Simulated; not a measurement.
# 1T-CaClI bilayer, AB: gap against applied field, fitted and tested on a withheld row

System: 1T-CaClI bilayer, AB, 2 I, 2 Ca and 2 Cl in the cell. Cell as run: a = 4.263, b = 4.263, c = 27.507 Å, angles 90.0, 90.0, 120.0°, 6 atoms. From the study “1T-CaClI bilayer (AB) in a perpendicular field”.

Method: plane-wave DFT, PBE-D4, built-in PAW; response to a field along the normal, atoms held. The program's warnings: xc potential rough in thin density. Semilocal functionals give gaps that are too small, and excitons are not included. The field series itself is without spin-orbit coupling.

The smaller of the gaps on the path and on the k-mesh, counted as 0 under 0.03 eV; in a wide-gap layer a fall can come from a state in the tilted vacuum.

Results; the value marked ? is withheld:

```csv
applied field (V/Å),gap (eV)
-0.05,3.2061
0,3.3203
0.05,?
0.1,3.5451
0.2,3.7561
0.3,3.8983
```

What gap should the row at applied field = 0.05 V/Å hold? Fit a suitable law to the other rows.

**Law.** A field shifts band edges to first order where they sit on different layers and to second order through mixing, so the gap is fitted as a parabola in the field. In symbols, E_g = c0 + c1 F + c2 F², with gap in eV.

**Fit.** Least squares on 5 rows gives c0 = 3.32611, c1 = 2.42741 and c2 = -1.68227.

```csv
applied field (V/Å),computed,fit,computed − fit
-0.05,3.2061,3.20053,0.00557
0,3.3203,3.32611,-0.00581
0.1,3.5451,3.55203,-0.00693
0.2,3.7561,3.74430,0.01180
0.3,3.8983,3.90293,-0.00463
```

The linear term is 2.43 eV per V/Å and the quadratic one -1.68 eV per (V/Å)².

**Prediction.** At applied field = 0.05 V/Å the law predicts 3.44327 eV. The computed value is 3.4336 eV, 0.00967 below the prediction (0.3 % of it). The row lies between fitted rows, so this is an interpolation. The miss is 1.3 times the rms residual of the fit, 0.00739.

Wall times in the study that this comes from, which may hold more runs than are used here (PBE-D4, CaICl, 6 atoms, k-mesh 12×12×1, cutoff 420 eV), all on 4 threads of Intel Xeon 6975P-C (Granite Rapids), shared host:

| run | runs | wall time |
| --- | --- | --- |
| SCF, bands and DOS | 2 | 17 to 20 s each |
| SCF and bands | 4 | 13 to 14 s each |

[Logs are printed without paths, hosts, clocks, repeated set-up lines and the standing remarks that a program may print on its own settings, such as how far it seeks lower states.]

[Hosts, paths, dates, database ids (printed as entryN), source tags and the programs' standing remarks are cut or masked in the printed files.]

[Maps of the electrostatic potential energy from the program leave out the sawtooth potential of an applied field or a dipole correction, so their vacuum need not be flat; planar profiles and work functions include it.]
